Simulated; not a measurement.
# Glassy CaAl2SiO6 (160 atoms) under strain, part 2 of 2

How stiff is glassy CaAl2SiO6 (160 atoms)?

Kohn-Sham DFT, PBE, PAW (set soft_2), plane waves.

The cell: 32 Al, 16 Ca, 96 O and 16 Si. The quench rate of 20 K/ps is many orders above laboratory rates. The starting topology of bonds comes from the classical model. Only the Γ point is sampled.

So far. Step 2 (Single point at the start): The r.m.s. force at the start is 1.2 eV/Å. Step 3 (Cell and atoms relaxed): The relaxation converged after 21 steps, with a largest force component of 0.037 eV/Å.

## 5. Volume -3 %

The relaxed cell is scaled evenly and the atoms are relaxed again; the stress at the end gives one point of P(V).

Input file input.yaml:

```yaml
crystal:
  lattice:
    - [12.80886, 0.08529, 0.18233]
    - [0.08529, 12.5723, -0.05357]
    - [0.18233, -0.05357, 12.12983]
  atoms:
    [... the 160 atom lines of step 4 ...]
kpoints:
  mp_grid: { grid: [1, 1, 1] }
hamiltonian:
  xc: pbe
scf:
  occupations: { method: gaussian, width: 0.025 }
output:
  forces: true
  eigenvalues: true
  stress: true
relax:
  f_tol: 0.05
  max_steps: 70
```

Launch:

```console
> dft run input.yaml --threads 4 --pin off --max-ram 8192MiB --backend cpu --events-out ev --progress --plain --runs-dir out
```

Numbers of over 12 decimals in the logs are rounded to 6 here.

Output:

```text
Warning: output.stress: scf.convergence.dr2_threshold = 1e-7 eV (the SCF's general default) is looser than the 1.08e-8 eV advised for a printed stress (1e-10 eV for each atom of the cell: 160, of which 108 are counted). What an SCF threshold leaves in a stress goes as its square root, and in the free energy as the threshold itself, and one threshold admits the most on a small cell: [...]
[...]
Crystal: 160 atoms, lattice volume = 1952.805 Å³
Basis set: ecut = 420 eV, 38165 PW (Γ), exchange–correlation on 180×180×180 points (8 copies of the dense FFT grid, shifted against one another)
Bands: 608, of which v1, the nominal top of the filled ones, is band 448 counted from 1 (447 counted from 0)
Symmetry: 1 space group operations
[...]
k-points: 1
[...]
SCF iter   1: F=—  HF=-111141.038999 eV  |F-HF|=—  |Δ(HF+E_count)|=         —  Δρ=2.06e-3  dr2=1.11e-1  ethr=1.77e-3  ⟨swp⟩=6.0  Hψ=2692  notcnv=0  defer=148
[...]
SCF iter   5: F=—  HF=-111141.043470 eV  |F-HF|=—  |Δ(HF+E_count)|=   7.15e-5  Δρ=8.84e-5  dr2=1.33e-4  ethr=5.64e-8  ⟨swp⟩=2.0  Hψ=749  notcnv=0  defer=154
SCF iter   6: F=-111141.043479 eV  HF=-111141.043483 eV  |F-HF|=4.27e-6  |Δ(HF+E_count)|=   1.34e-5  Δρ=3.58e-5  dr2=2.26e-5  ethr=6.98e-9  ⟨swp⟩=15.0  Hψ=4223  notcnv=0
SCF 1 converged in 6 iterations: F = -111141.043479 eV  dr2 = 2.26e-5
[...]
relax step   1: F+E_penalty+E_count = -111141.04347903 eV  Δ(F+E_penalty+E_count) = +0.000e0 eV  max|allowed force component| = 5.195e-1 eV/Å  Δτ_max = 0.0000 Å  (6 SCF iters, dr2 threshold 6.25e-5 eV, accepted)
[...]
relax step   2: F+E_penalty+E_count = -111141.26735857 eV  Δ(F+E_penalty+E_count) = -2.239e-1 eV  max|allowed force component| = 2.573e-1 eV/Å  Δτ_max = 0.0320 Å  (6 SCF iters, dr2 threshold 1.69e-5 eV, accepted)
[...]
relax step   3: F+E_penalty+E_count = -111141.38881648 eV  Δ(F+E_penalty+E_count) = -1.215e-1 eV  max|allowed force component| = 1.749e-1 eV/Å  Δτ_max = 0.0559 Å  (7 SCF iters, dr2 threshold 4.14e-6 eV, accepted)
relax step   4: F+E_penalty+E_count = -111141.14383563 eV  Δ(F+E_penalty+E_count) = +2.450e-1 eV  max|allowed force component| = 5.311e-1 eV/Å  Δτ_max = 0.2000 Å  (8 SCF iters, dr2 threshold 7.50e-6 eV, rejected (line search))
relax step   5: F+E_penalty+E_count = -111141.43595053 eV  Δ(F+E_penalty+E_count) = -4.713e-2 eV  max|allowed force component| = 1.196e-1 eV/Å  Δτ_max = 0.0641 Å  (10 SCF iters, accepted)
relax step   6: F+E_penalty+E_count = -111141.43363217 eV  Δ(F+E_penalty+E_count) = +2.318e-3 eV  max|allowed force component| = 1.449e-1 eV/Å  Δτ_max = 0.1000 Å  (7 SCF iters, dr2 threshold 6.60e-6 eV, rejected (line search))
relax step   7: F+E_penalty+E_count = -111141.44380974 eV  Δ(F+E_penalty+E_count) = -7.859e-3 eV  max|allowed force component| = 1.418e-1 eV/Å  Δτ_max = 0.0494 Å  (9 SCF iters, accepted)
relax step   8: F+E_penalty+E_count = -111141.44875102 eV  Δ(F+E_penalty+E_count) = -4.941e-3 eV  max|allowed force component| = 2.480e-2 eV/Å  Δτ_max = 0.0500 Å  (6 SCF iters, dr2 threshold 9.40e-6 eV, accepted)
[...]
relax step   9: F+E_penalty+E_count = -111141.44875385 eV  Δ(F+E_penalty+E_count) = -2.829e-6 eV  max|allowed force component| = 2.478e-2 eV/Å  Δτ_max = 0.0000 Å  (4 SCF iters, accepted)
SCF converged after 4 iterations
Free energy (F): -111141.448754 eV
[...]
Internal energy: -111141.448754 eV  (E = F + TS)
E sigma→0 (E₀):  -111141.448754 eV
Fermi energy:    7.305332 eV
[...]
Σ components = -111141.448754   (vs F -111141.448754, Δ=0.00e0)
--- Forces (eV/Å), atoms counted from 1 ---
  atom   1  Al     0.00360991    -0.00047020     0.00350371
  atom   2  Al     0.00031777     0.00454194     0.01203824
  atom   3  Al    -0.00919004    -0.01456979    -0.00129384
  atom   4  Al     0.01258911    -0.00165647    -0.00209206
[...]
atom 160  Si    -0.00538775     0.00818697     0.02211924
  max |Σ_I F_I| component: 3.26e-4 eV/Å
--- Stress (GPa, compression-positive) ---
        2.712311      -0.013745      -0.099491
       -0.013745       2.825909       0.188827
       -0.099487       0.188831       2.865203
  P = ⅓ Tr σ = 2.8011 GPa (28.011 kbar)
--- Band table (eV) ---
[...]
--- Relaxed structure (9 steps of the walk, 7 accepted, 0 SCFs on fresh bases) ---
  F+E_penalty+E_count = -111141.44875385 eV   max|allowed force component| = 2.478e-2 eV/Å
  atoms:
    - { symbol: Al, position: [0.789440, 0.828975, 0.809813] }
    - { symbol: Al, position: [0.321135, 0.637244, 0.782957] }
    - { symbol: Al, position: [0.894524, 0.135365, 0.242978] }
    - { symbol: Al, position: [0.417871, 0.240189, 0.250231] }
[...]
- { symbol: Si, position: [0.960474, 0.809059, 0.974840] }
```

Wall time 7.1 min (4 threads of Arm Neoverse V1, shared host); peak memory 3.2 GiB; 28 min of CPU time.

The program notes that the SCF threshold is loose for the stress.

The relaxation converged after 9 steps, 0.405 eV below its start, with a largest force component of 0.025 eV/Å.

Volume -3 %: the energy stands 0.514 eV above that of the reference, at a pressure of 2.80 GPa.

## 6. Volume +3 %

The relaxed cell is scaled to another volume.

Input and log are left out; they have the form of those shown for this kind of step.

Wall time 7.7 min (4 threads of Arm Neoverse V1, shared host); peak memory 3.3 GiB.

The relaxation converged after 9 steps, 0.363 eV below its start, with a largest force component of 0.017 eV/Å.

Volume +3 %: the energy stands 0.451 eV above that of the reference, at a pressure of -2.41 GPa.

## 7. Volume -6 %

The relaxed cell is scaled to another volume.

Input and log are left out; they have the form of those shown for this kind of step.

Run time: 9.8 min. Hardware: 4 threads of Arm Neoverse V1, shared host; peak memory 3.1 GiB.

The relaxation was stopped at its limit after 12 steps, 1.80 eV below its start, with a largest force component of 0.27 eV/Å.

Volume -6 %: the energy stands 2.08 eV above that of the reference.

## 8. Volume +6 %

The relaxed cell is scaled to another volume.

Input and log are left out; they have the form of those shown for this kind of step.

Wall time 6.9 min (4 threads of Arm Neoverse V1, shared host); peak memory 3.4 GiB.

The relaxation was stopped at its limit after 7 steps, 1.38 eV below its start, with a largest force component of 0.090 eV/Å.

Volume +6 %: the energy stands 1.77 eV above that of the reference.

## 9. Volume -10 %

The relaxed cell is scaled to another volume.

input.yaml, the sections that differ from step 5:

```yaml
crystal:
  lattice:
    - [12.49302, 0.08319, 0.17783]
    - [0.08319, 12.26229, -0.05225]
    - [0.17783, -0.05225, 11.83073]
  atoms:
    [... the 160 atom lines of step 4 ...]
# kpoints, hamiltonian, scf, output, relax: as in step 5
```

Output:

```text
Warning: output.stress: scf.convergence.dr2_threshold = 1e-7 eV (the SCF's general default) is looser than the 1.08e-8 eV advised for a printed stress (1e-10 eV for each atom of the cell: 160, of which 108 are counted). What an SCF threshold leaves in a stress goes as its square root, and in the free energy as the threshold itself, and one threshold admits the most on a small cell: [...]
[...]
Pseudopotentials: kind: paw
Pseudopotential: Al, paw, valence charge 3, recommended cutoff 420 eV (normal), Al.paw
Pseudopotential: Ca, paw, valence charge 10, recommended cutoff 420 eV (normal), Ca.paw
Pseudopotential: O, paw, valence charge 6, recommended cutoff 420 eV (normal), O.paw
Pseudopotential: Si, paw, valence charge 4, recommended cutoff 420 eV (normal), Si.paw
[...]
Crystal: 160 atoms, lattice volume = 1811.880 Å³
Basis set: ecut = 420 eV, 35437 PW (Γ), exchange–correlation on 180×180×160 points (8 copies of the dense FFT grid, shifted against one another)
Bands: 608, of which v1, the nominal top of the filled ones, is band 448 counted from 1 (447 counted from 0)
Symmetry: 1 space group operations
Space group: P1 (ITA 1), of the structure as read, at distance tolerance 1.2e-4 Å
k-points: 1
[...]
Initial density: superposition of atomic densities (neutral atoms: chi_scale 0, normalization atom), corrected by the library's trained network
Initial wavefunctions: pseudopotential atomic-orbital guess
[...]
SCF iter   1: F=—  HF=-111130.403032 eV  |F-HF|=—  |Δ(HF+E_count)|=         —  Δρ=2.33e-3  dr2=1.21e-1  ethr=1.77e-3  ⟨swp⟩=6.0  Hψ=2692  notcnv=0  defer=143
preconditioner: auto → Resta (q_TF=auto, 2.426 Å⁻¹)  ε∞=3.5  [insulator: Δε(μ)=4.158 eV  Ē_g=16.360 eV  σ=0.025 eV  W_gap=1.00  n_scr=446 (ndim 8)  ℏωp=25.6 eV  f_vac=0.050  D(μ)=0.00/eV (n_scr^D=0)  ε∞_Penn≈3.5]
[...]
SCF iter   5: F=—  HF=-111130.398674 eV  |F-HF|=—  |Δ(HF+E_count)|=   4.92e-5  Δρ=8.91e-5  dr2=1.25e-4  ethr=5.76e-8  ⟨swp⟩=2.0  Hψ=755  notcnv=0  defer=152
SCF iter   6: F=-111130.398684 eV  HF=-111130.398690 eV  |F-HF|=5.41e-6  |Δ(HF+E_count)|=   1.64e-5  Δρ=3.68e-5  dr2=2.13e-5  ethr=6.98e-9  ⟨swp⟩=14.0  Hψ=3982  notcnv=0
SCF 1 converged in 6 iterations: F = -111130.398684 eV  dr2 = 2.13e-5
[...]
relax step   1: F+E_penalty+E_count = -111130.39868449 eV  Δ(F+E_penalty+E_count) = +0.000e0 eV  max|allowed force component| = 1.974e0 eV/Å  Δτ_max = 0.0000 Å  (6 SCF iters, dr2 threshold 6.25e-5 eV, accepted)
[...]
relax step   2: F+E_penalty+E_count = -111133.05452754 eV  Δ(F+E_penalty+E_count) = -2.656e0 eV  max|allowed force component| = 9.814e-1 eV/Å  Δτ_max = 0.0853 Å  (6 SCF iters, dr2 threshold 1.00e-4 eV, accepted)
[...]
relax step   5: F+E_penalty+E_count = -111135.53832498 eV  Δ(F+E_penalty+E_count) = -1.242e-1 eV  max|allowed force component| = 2.543e-1 eV/Å  Δτ_max = 0.0834 Å  (7 SCF iters, dr2 threshold 3.01e-5 eV, accepted)
[...]
relax step   7: F+E_penalty+E_count = -111135.75251777 eV  Δ(F+E_penalty+E_count) = -5.249e-2 eV  max|allowed force component| = 2.987e-1 eV/Å  Δτ_max = 0.0425 Å  (5 SCF iters, dr2 threshold 5.47e-5 eV, accepted)
[...]
Step cancelled. What follows is not a result of the run: it is the report of the last solve that finished, which converged after 5 SCF iterations.
Free energy (F): -111135.752518 eV
Harris-Foulkes:  -111135.752511 eV  (|F-HF|=6.77e-6)
Internal energy: -111135.752518 eV  (E = F + TS)
E sigma→0 (E₀):  -111135.752518 eV
Fermi energy:    8.365110 eV
--- Per-component energies (eV) ---
[...]
Σ components = -111135.752518   (vs F -111135.752518, Δ=0.00e0)
--- Forces (eV/Å), atoms counted from 1 ---
  atom   1  Al     0.01642932     0.01949531    -0.01504039
  atom   2  Al    -0.05036481     0.01722654     0.03044749
  atom   3  Al     0.01677448     0.02396855    -0.00207327
  atom   4  Al    -0.07947945    -0.03491965    -0.00325178
[...]
atom 160  Si     0.01477791    -0.10153404     0.02961085
  max |Σ_I F_I| component: 2.09e-3 eV/Å
--- Band table (eV) ---
  k-point 0: bands = ["-32.5956", "-32.4231", "-32.1350", "-32.0178", [... 592 levels ...], "15.8300", "15.8462", "15.8661", "15.9154", "15.9458", "15.9641", "15.9894", "16.0075", "16.0286", "16.0647", "16.0924", "16.1053"]
End of that report.
Error: SIGTERM received: cancelled by the caller after 1 completed SCF iterations
```

It took 5.4 min on 4 threads; peak memory 3 GiB.

The relaxation was stopped at its limit after 7 steps, 5.35 eV below its start, with a largest force component of 0.30 eV/Å.

Volume -10 %: the energy stands 6.21 eV above that of the reference.

## 10. Pressure against volume

Atoms are relaxed at each volume, in the scaled cell.

| volume change (%) | volume (Å³/atom) | energy change (meV/atom) | pressure (GPa) | largest move on relaxing (Å) | bonds | gap (eV) |
| --- | --- | --- | --- | --- | --- | --- |
| -3 | 12.205 | 3.21 | 2.80 | 0.18 | 306 | 3.58 |
| +0 | 12.583 | 0.00 | 0.01 | - | 302 | 3.48 |
| +3 | 12.960 | 2.82 | -2.41 | 0.16 | 299 | 3.38 |

## 11. Findings

The bulk modulus, from the slope of pressure against ln V over the three points nearest the relaxed volume, is 86.8 GPa. The count of bonds runs from 299 to 306 over the series, so at some points contacts cross the cutoffs. The gap goes from 3.58 eV at the smallest volume to 3.38 eV at the largest, -3.3 eV per unit of ln V by a straight line, on the run's k-points.

Caveats: Strains are finite and relaxations stop at the force tolerance of the input, which can leave moduli too stiff; they are those of a static cell at zero temperature. Volumes are changed with the cell's shape held, so in an anisotropic solid the modulus lies over the one under free hydrostatic load. The program notes that the SCF threshold of the relaxations is loose for the stress.

The DFT runs together took 54 min of wall time.

[Logs are printed without paths, hosts, clocks, repeated set-up lines and the standing remarks that a program may print on its own settings, such as how far it seeks lower states.]

[Hosts, paths, dates, database ids (printed as entryN), source tags and the programs' standing remarks are cut or masked in the printed files.]
